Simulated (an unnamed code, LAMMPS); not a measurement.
# Glassy 57SiO2-43MgO (mol %) (59 atoms) in motion, part 2 of 3

How do the atoms of glassy 57SiO2-43MgO (mol %) (59 atoms) move, and what local order do they keep?

unnamed code; Kohn-Sham DFT, PBE, PAW (set soft_2), plane waves.

The cell: 13 Si, 10 Mg and 36 O. The quench rate of 5 K/ps is orders of magnitude faster than experiment. The starting topology of bonds comes from the classical model. Sampling is at Γ alone, for a cell whose shortest periodic width is 9 Å.

So far. Step 3 (Dynamics at 400 K): Over the second half of 200 fs the temperature averages 423 K with swings of 35 K r.m.s. The conserved energy stays within 0.10 meV/atom, peak to peak. From first frame to last O has the largest mean square displacement, 0.054 Å² at the end; the farthest move is 0.56 Å. The count of bonds goes from 97 in the first frame to 98 in the last, by one set of cutoffs: 1 pairs passed out of them and 2 came within. The run spans 0.20 ps, too short for its means to be equilibrium values.

## Step 4: Structure statistics late in the run

The g(r) is a mean over the second half; what follows it is taken at the last frame.

Density 2.62 g/cm³, 12.72 Å³ an atom.

Mean of 14 frames. Pair distribution functions g(r), in bins of 0.2 Å:

```csv
r (Å),total,O-O,O-Si,O-Mg,Si-Si,Si-Mg,Mg-Mg
1.50,0.62,0.00,2.31,0.00,0.00,0.00,0.00
1.70,2.68,0.00,9.96,0.00,0.00,0.00,0.00
1.90,0.59,0.00,0.03,2.82,0.00,0.00,0.00
2.10,0.93,0.00,0.00,4.48,0.00,0.00,0.00
2.30,0.24,0.06,0.00,1.05,0.00,0.00,0.00
2.50,0.61,1.43,0.00,0.34,0.00,0.15,0.00
2.70,1.46,3.55,0.07,0.36,0.10,0.53,0.17
2.90,0.97,1.52,0.30,0.47,1.37,1.47,1.86
3.10,1.00,0.94,0.25,0.56,3.83,2.77,2.73
3.30,0.89,0.84,0.57,0.52,0.69,2.91,2.33
3.50,0.90,0.81,1.11,0.69,0.16,1.75,0.64
3.70,0.84,0.63,1.15,0.88,0.50,0.69,1.31
3.90,1.04,0.70,1.58,1.27,0.48,0.53,0.70
4.10,1.21,0.78,2.02,1.46,0.46,0.38,0.72
4.30,1.15,0.76,1.65,1.56,0.74,0.57,0.65
```

Bonds by pair of elements; cutoffs follow the first minimum of g(r), held within bounds set by covalent radii, and pairs that aren't listed don't count as bonded:

```csv
pair A-B,cutoff (Å),bonds,mean length (Å),spread (Å),shortest (Å),B about A,A about B
O-Si,2.12,52,1.64,0.05,1.52,1.44,4
O-Mg,2.58,46,2.10,0.168,1.88,1.28,4.6
```

How many atoms have how many bonded neighbours:

```csv
element,mean,2,3,4,5
Mg,4.6,0,0,4,6
O,2.72,13,20,3,0
Si,4,0,0,13,0
```

Bond angles (no mean is given where the spread exceeds 20°):

```csv
angle,count,mean (°),spread (°)
O-Mg-O,84,-,-
O-Si-O,78,109,6.8
Mg-O-Si,50,118,18
Mg-O-Mg,25,104,16.7
Si-O-Si,16,141,13.6
```

Oxygen atoms by the number of network formers (Si, P, Ge, B, Al, As, Ga) bound to them:

```csv
network formers bound to O,O atoms,per cent
0,0,0
1,20,55.6
2,16,44.4
```

Network units: each former by its oxygen neighbours and how many of them bridge to another former:

```csv
former,O neighbours,bridging O,atoms
Si,4,1,4
Si,4,2,1
Si,4,3,6
Si,4,4,2
```

Bond length by coordination (bonds to H left out):

```csv
element,coordination,atoms,mean bond length (Å)
Mg,4,4,2.03
Mg,5,6,2.14
O,2,13,1.65
O,3,20,1.92
O,4,3,2.01
```

Rings of the network by King's shortest-path rule, up to 12 atoms, one path for each pair of neighbours; H, halogens, alkali and alkaline-earth atoms are left out, and the last column divides by all other atoms, bonded or not:

```csv
ring size (atoms),rings,per network atom
12,2,0.041
```

For some of the pairs, g(r) has its first main peak near 2.7 Å (O-O), 1.6 Å (O-Si), 2.0 Å (O-Mg), 3.1 Å (Si-Si), 3.2 Å (Si-Mg) and 3.0 Å (Mg-Mg). Counting bonds as in the table, 60 % of Mg atoms have 5, 56 % of O atoms have 3 and all Si atoms have 4 bonded neighbours. 44 % of the oxygens bridge two formers (Si) and 56 % are non-bridging. The commonest Si unit has 4 oxygens, 3 of them shared with other formers (6 of 13 atoms). All rings counted have 12 atoms.

## Step 5: Single point at the last frame

The last frame is solved again with fuller output, to read the electronic structure of a thermally displaced geometry.

Contents of input.yaml:

```yaml
crystal:
  lattice:
    - [9.08761, 0.0, 0.0]
    - [0.0, 9.08761, 0.0]
    - [0.0, 0.0, 9.08761]
  atoms:
    - { symbol: Si, position: [0.00623, 0.05025, 0.25279] }
    - { symbol: Si, position: [0.95995, 0.15427, 0.57567] }
    - { symbol: Si, position: [0.12603, 0.90132, 0.74712] }
    - { symbol: Si, position: [0.09182, 0.56022, 0.24306] }
    - { symbol: Si, position: [0.6334, 0.74623, 0.57701] }
    - { symbol: Si, position: [0.61995, 0.53863, 0.8342] }
    - { symbol: Si, position: [0.46636, 0.15807, 0.34102] }
    - { symbol: Si, position: [0.53046, 0.67115, 0.12943] }
    - { symbol: Si, position: [0.85273, 0.33907, 0.98678] }
    - { symbol: Si, position: [0.38632, 0.27803, 0.82394] }
    - { symbol: Si, position: [0.07696, 0.39722, 0.75376] }
    - { symbol: Si, position: [0.68937, 0.07095, 0.07993] }
    - { symbol: Si, position: [0.22534, 0.2689, 0.12978] }
    - { symbol: Mg, position: [0.40087, 0.47286, 0.39589] }
    - { symbol: Mg, position: [0.74327, 0.49821, 0.26446] }
    - { symbol: Mg, position: [0.03113, 0.6609, 0.54319] }
    - { symbol: Mg, position: [0.85488, 0.78079, 0.28452] }
    - { symbol: Mg, position: [0.93943, 0.66042, 0.90221] }
    - { symbol: Mg, position: [0.78202, 0.96428, 0.79174] }
    - { symbol: Mg, position: [0.34, 0.81597, 0.4385] }
    - { symbol: Mg, position: [0.20395, 0.83455, 0.0923] }
    - { symbol: Mg, position: [0.45609, 0.92476, 0.83536] }
    - { symbol: Mg, position: [0.58151, 0.10027, 0.59456] }
    - { symbol: O, position: [0.12995, 0.10968, 0.13481] }
    - { symbol: O, position: [0.52708, 0.64778, 0.93556] }
    - { symbol: O, position: [0.83496, 0.01092, 0.17884] }
    - { symbol: O, position: [0.93991, 0.57799, 0.34109] }
    - { symbol: O, position: [0.76364, 0.18717, 0.94777] }
    - { symbol: O, position: [0.69782, 0.61894, 0.6981] }
    - { symbol: O, position: [0.5037, 0.51104, 0.20541] }
    - { symbol: O, position: [0.33296, 0.28525, 0.99317] }
    - { symbol: O, position: [0.0589, 0.65874, 0.09242] }
    - { symbol: O, position: [0.24665, 0.88833, 0.87848] }
    - { symbol: O, position: [0.07682, 0.063, 0.68515] }
    - { symbol: O, position: [0.49959, 0.67659, 0.48742] }
    - { symbol: O, position: [0.31569, 0.25921, 0.29047] }
    - { symbol: O, position: [0.07266, 0.89002, 0.28402] }
    - { symbol: O, position: [0.99017, 0.32893, 0.60979] }
    - { symbol: O, position: [0.70105, 0.70221, 0.17043] }
    - { symbol: O, position: [0.04231, 0.56946, 0.73506] }
    - { symbol: O, position: [0.55047, 0.27044, 0.45261] }
    - { symbol: O, position: [0.84723, 0.34665, 0.16287] }
    - { symbol: O, position: [0.5265, 0.39707, 0.79875] }
    - { symbol: O, position: [0.17943, 0.81077, 0.6101] }
    - { symbol: O, position: [0.44265, 0.00948, 0.42438] }
    - { symbol: O, position: [0.95756, 0.84997, 0.80835] }
    - { symbol: O, position: [0.58049, 0.88297, 0.67329] }
    - { symbol: O, position: [0.9857, 0.13716, 0.40446] }
    - { symbol: O, position: [0.80281, 0.09729, 0.63359] }
    - { symbol: O, position: [0.13559, 0.40327, 0.17158] }
    - { symbol: O, position: [0.21094, 0.60715, 0.3676] }
    - { symbol: O, position: [0.40831, 0.79921, 0.16516] }
    - { symbol: O, position: [0.01631, 0.32308, 0.91428] }
    - { symbol: O, position: [0.79117, 0.7798, 0.48809] }
    - { symbol: O, position: [0.25392, 0.36084, 0.73334] }
    - { symbol: O, position: [0.4455, 0.12317, 0.75687] }
    - { symbol: O, position: [0.6447, 0.94006, 0.9673] }
    - { symbol: O, position: [0.56995, 0.12589, 0.19433] }
    - { symbol: O, position: [0.78151, 0.4905, 0.92191] }
kpoints:
  mp_grid: { grid: [1, 1, 1] }
hamiltonian:
  xc: pbe
scf:
  occupations: { method: fixed }
output:
  forces: true
  stress: true
  populations: true
  dos:
    method: { smearing: { sigma: 0.08 } }
    de: 0.1
    projected: { site_lists: { Mg: [Mg], O: [O], Si: [Si] } }
  eigenvalues: true
  write_density: true
  write_potential: true
  volumetric_format: npy
  elf: true
```

Launch:

```sh
> dft run input.yaml --threads 4 --pin off --max-ram 8192MiB --backend cpu --events-out ev --progress --plain --runs-dir out
```

Numbers of over 12 decimals in the logs are rounded to 6 here.

The program printed:

```text
[...]
Crystal: 59 atoms, lattice volume = 750.497 Å³
Basis set: ecut = 420 eV, 14771 PW (Γ), exchange–correlation on 128×128×128 points (8 copies of the dense FFT grid, shifted against one another)
Bands: 243, of which v1, the nominal top of the filled ones, is band 184 counted from 1 (183 counted from 0)
Symmetry: 1 space group operations
[...]
k-points: 1
[...]
SCF iter   1: F=—  HF=-47998.014104 eV  |F-HF|=—  |Δ(HF+E_count)|=         —  Δρ=1.91e-3  dr2=2.68e-2  ethr=1.77e-3  ⟨swp⟩=4.0  Hψ=897  notcnv=0  defer=56
[...]
SCF iter   9: F=-47998.020009 eV  HF=-47998.020009 eV  |F-HF|=3.14e-9  |Δ(HF+E_count)|=   3.34e-8  Δρ=1.55e-6  dr2=1.59e-8  ethr=2.72e-11  ⟨swp⟩=8.0  Hψ=1351  notcnv=0
SCF 1 converged in 9 iterations: F = -47998.020009 eV  dr2 = 1.59e-8
[...]
SCF converged after 9 iterations
Free energy (F): -47998.020009 eV
[...]
Internal energy: -47998.020009 eV  (E = F + TS)
E sigma→0 (E₀):  -47998.020009 eV
Fermi energy:    3.857237 eV
[...]
--- Forces (eV/Å), atoms counted from 1 ---
  atom   1  Si    -1.12560550    -0.61918599    -0.55088233
  atom   2  Si     0.39484857    -0.60117959     2.42987871
  atom   3  Si    -1.92333465     0.67804754     0.71354777
  atom   4  Si    -1.11524528     0.36383488    -0.68814888
  atom   5  Si     3.14226699    -1.38567121    -1.13635800
  atom   6  Si     1.07283720    -0.24664944     0.88393805
  atom   7  Si     0.13810036     1.89763229    -1.49539358
  atom   8  Si    -0.86547452     0.61912015    -0.94875307
  atom   9  Si    -0.20463777    -1.20066646     2.24377692
  atom  10  Si     1.08064030     1.14213077    -1.32721039
  atom  11  Si     0.08393448    -0.89711003    -0.31993053
  atom  12  Si     1.87330312    -0.34568676    -0.89358480
  atom  13  Si     0.95400062    -3.00810131     1.42411353
  atom  14  Mg     0.44015191     0.27506888    -0.47348638
[...]
atom  58  O     -0.80278102     0.57599007    -0.22756390
  atom  59  O     -0.90998631     0.91073681    -0.77664042
  max |Σ_I F_I| component: 5.35e-5 eV/Å
--- Stress (GPa, compression-positive) ---
       -2.381561      -0.258118       0.339635
       -0.258116       5.050899       1.091032
        0.339632       1.091032       1.622459
  P = ⅓ Tr σ = 1.4306 GPa (14.306 kbar)
--- Band table (eV) ---
[...]
--- Löwdin populations: 59 sites ---
  site symbol       q [e]
     0     Si      2.3210
     1     Si      2.2595
     2     Si      2.3695
[...]
58      O      6.8650
  spilling = 0.010958 (of n_electrons = 368.000000)
```

It took 6 s on 4 threads of Arm Neoverse V2, shared host; peak memory 0.86 GiB; 22 s of CPU time.

Read from the output:

* free energy: -47998.0200 eV
* free energy per atom: -813.5258 eV/atom
* SCF cycles: 9
* pressure: 1.431 GPa
* r.m.s. force component: 0.9203 eV/Å
* longest force: 3.617 eV/Å
* Fermi energy: 3.857 eV
* gap (highest filled to lowest empty level): 3.918 eV
* spilling of the projection: 0.01096

Neighbours are counted within 2.12 Å (O-Si), 2.58 Å (O-Mg), the cutoffs taken from the dynamics.

Length of the force by element and coordination:

```csv
element,coordination,atoms,mean length of the force (eV/Å),spread,least,most
Mg,all,10,0.846,0.380,0.235,1.73
Mg,4,4,0.798,0.558,0.235,1.73
Mg,5,6,0.878,0.174,0.676,1.19
O,all,36,1.30,0.637,0.355,3.31
O,2,13,1.40,0.786,0.355,3.31
O,3,20,1.27,0.532,0.627,2.75
O,4,3,1.05,0.446,0.415,1.38
Si,all,13,2.11,0.781,0.956,3.62
```

Löwdin charges by element and coordination (they lack the spilled electrons, 0.068 e an atom on average):

```csv
element,coordination,atoms,mean charge (e),spread,least,most
Mg,all,10,1.63,0.0077,1.62,1.64
Mg,4,4,1.63,0.0068,1.62,1.64
Mg,5,6,1.63,0.0083,1.62,1.64
O,all,36,-0.947,0.126,-1.12,-0.776
O,2,13,-0.814,0.0541,-0.994,-0.776
O,3,20,-1.01,0.0892,-1.12,-0.823
O,4,3,-1.08,0.0207,-1.10,-1.05
Si,all,13,1.68,0.0559,1.60,1.77
```

Density of states as counts of states in windows of 1 eV (from the Fermi level), total and the larger projections:

```csv
from (eV),to (eV),total,O p,Si p
-10,-9,2.2,1.4,0.1
-9,-8,6.5,4.4,0.4
-8,-7,7.3,5.1,0.8
-7,-6,12.7,9.3,1.9
-6,-5,9.6,7.3,1.3
-5,-4,29.7,23.7,3.1
-4,-3,32.1,27.6,2.1
-3,-2,42.1,38.7,1.3
-2,-1,42.7,40.7,0.7
-1,0,30.6,29.5,0.3
0,1,0.6,0.6,0.0
1,3,0.0,0.0,0.0
3,4,2.0,0.0,0.0
4,5,0.0,0.0,0.0
```

The curve was stored every 0.10 eV, coarse against its broadening of 0.08 eV, so these counts are rough.

With fixed occupations the program's Fermi level is the highest filled level; weight inside the gap is the broadening of levels at its edges.

Between -26 and -10 eV lie 72 more states.

The stored curve holds about 288 of the 368 electrons; the rest, give or take the few that broadening carries across the Fermi level, lie in deeper levels below its range.

The levels nearest the highest filled one (over half full), pooled over k-points and spins:

```csv
level less the highest filled one (eV),occupation
-0.409,2
-0.294,2
-0.224,2
-0.105,2
-0.0543,2
0,2
3.92,0
5.78,0
6.09,0
6.29,0
6.38,0
6.56,0
```

ELF in the ac plane at fractional y = 0.659, with atoms of Si and Mg and O within 0.2 Å of it. It is the smooth field of the valence electrons, not physical close to the nuclei.

Ten even steps from '0' (0.00) to '9' (0.84), each cell a mean:
```
1454200001599788300000232
2000000002798589510001434
2000000002699898410001434
1221000000468864222100233
4663100000123322466410001
7874100000000025899840014
7863000000000037889961025
5541000000000137989950014
1100111000133226998510000
4420111001577643563100002
3340000003799984222222104
4430010004897897224553103
2202565203897896224542100
2016999611699984113321255
5127999830257641001102588
6227999840011100000013799
6226888610000001243103688
3223554200012213688511354
3453221001123225899830111
7887310012332127989951013
9888620023331227999951037
9469730012221114788730059
9899730001136752234210048
7998520000269995100000003
```
Columns run along a (9.1 Å), rows up along c (9.1 Å). Atoms in or near the plane, at fractional coordinates: Si at (0.53, 0.13), Mg at (0.03, 0.54), Mg at (0.94, 0.90), O at (0.53, 0.94), O at (0.06, 0.09), O at (0.50, 0.49).

Electrostatic potential energy in the ac plane at fractional y = 0.659, with atoms of Si and Mg and O within 0.2 Å of it. With pseudopotentials it is smooth inside the atoms' cores, unlike the true potential.

Ten even steps from '_' (-43 eV) to '@' (11 eV), each cell a mean:
```
##%%@@@@@@@@@@@@@@@@@@%%::__--%%@@@@@@@@%%##++--==
==%%@@@@@@@@@@@@@@@@@@##..__::##@@@@@@@@%%**..____
==%%@@@@@@@@@@@@@@@@@@@@++--++%%%%%%@@@@%%**..____
##%%@@@@@@@@@@@@@@@@@@@@@@%%%%%%%%%%@@@@%%##++::--
%%@@@@@@@@@@@@@@@@@@@@@@@@@@%%%%%%%%@@@@@@%%%%####
@@@@@@@@@@@@@@@@@@@@@@@@@@@@@@%%##**##@@@@@@@@@@@@
@@@@@@@@@@@@@@@@@@@@@@@@@@@@@@%%++::--%%@@@@@@@@@@
%%%%@@@@@@@@@@@@@@@@@@@@@@@@%%%%==::--%%@@@@@@@@@@
####%%@@@@@@@@@@@@@@@@@@@@@@%%##**++##@@@@@@@@%%%%
....++%%@@@@@@@@@@@@@@@@@@%%##**++##%%@@@@@@@@%%++
____::##@@@@@@@@@@@@@@%%++**##**++##%%@@@@@@@@##::
____--##@@@@@@@@@@@@@@==__..**####%%@@@@@@@@@@##==
++++##%%@@@@@@@@@@@@%%==__..**@@@@@@@@@@@@@@@@%%##
%%%%%%@@%%##%%@@@@@@@@##++**@@@@@@@@@@@@@@@@@@@@%%
@@@@@@%%**--++@@@@@@@@@@@@@@@@@@@@@@@@@@@@@@@@%%@@
@@@@%%%%**==**@@@@@@@@@@@@@@@@@@@@@@@@@@@@%%%%##%%
%%%%##%%%%##%%@@@@@@@@@@@@@@@@@@@@@@@@@@%%%%%%%%%%
%%##**##%%@@@@@@@@@@@@@@%%%%%%@@@@@@@@@@%%%%%%@@@@
%%######%%@@@@@@@@@@@@%%**++**%%##++**%%@@%%@@@@@@
%%####%%%%@@@@@@@@@@%%**..__..++++::--##@@@@@@@@@@
++::::##@@@@@@@@@@@@%%==______==**--==%%@@@@@@@@@@
::____**@@@@@@@@@@@@%%++______++%%%%@@@@@@@@@@@@%%
==..--##@@@@@@@@@@@@@@##++--++##@@@@@@@@@@@@@@@@@@
%%##%%@@@@@@@@@@@@@@@@@@##++##%%@@@@@@@@@@%%%%%%%%
```
Columns run along a (9.1 Å; values clipped at the 3rd and 97th percentile), rows up along c (9.1 Å). Atoms in or near the plane, at fractional coordinates: Si at (0.53, 0.13), Mg at (0.03, 0.54), Mg at (0.94, 0.90), O at (0.53, 0.94), O at (0.06, 0.09), O at (0.50, 0.49).

Mean Löwdin charges: Mg +1.63, O -0.95, Si +1.68 e (they miss 1.1 % of the electrons, so they add up to more than the cell's charge).

(Continued in part 3 of 3.)

[Logs are printed without paths, hosts, clocks, repeated set-up lines and the standing remarks that a program may print on its own settings, such as how far it seeks lower states.]

[Hosts, paths, dates, database ids (printed as entryN), source tags and the programs' standing remarks are cut or masked in the printed files.]
